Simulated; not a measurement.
Computed results, one entry a study.

```
Stretching the linear Li chain
1.0
     7.50000    0.00000    0.00000
     0.00000    7.50000    0.00000
     0.00000    0.00000    3.01141
Li
1
Direct
  0.50000 0.50000 0.00000
# method: DFT PBE, plane waves, PAW; relaxation of a chain's period (and 1 further level or step)
# program: unnamed code
# settings of one run: cutoff 420 eV, 1×1×34 k-mesh, Fermi-Dirac occupations, smearing width 0.05 eV, collinear spin, starting moments 0.5 μB
# cost: 11 runs, 4.7 min in all on 4 threads of Intel Xeon Platinum 8375C at 2.90GHz (Ice Lake), shared host (the runs of this entry)
# notes: Values taken over the cell’s volume include its vacuum. The program’s warnings: filled band counts differ across k points and seeded moment not kept. The lead’s cell of one atom keeps the chain straight and evenly spaced; a zigzag or dimerised form may lie lower.
# relaxed cell length: 3.011 Å
# conductance at period × 0.88: 1.000 G₀
# conductance at period × 1.0: 1.000 G₀
# conductance at period × 1.13: 1.000 G₀
# conductance at period × 1.3: 1.000 G₀
# absolute moment at period × 0.88: 0 μB
# absolute moment at period × 1.0: 0 μB
# absolute moment at period × 1.3: 0 μB
```

[Logs are printed without paths, hosts, clocks, repeated set-up lines and the standing remarks that a program may print on its own settings, such as how far it seeks lower states.]

[Hosts, paths, dates, database ids (printed as entryN), source tags and the programs' standing remarks are cut or masked in the printed files.]
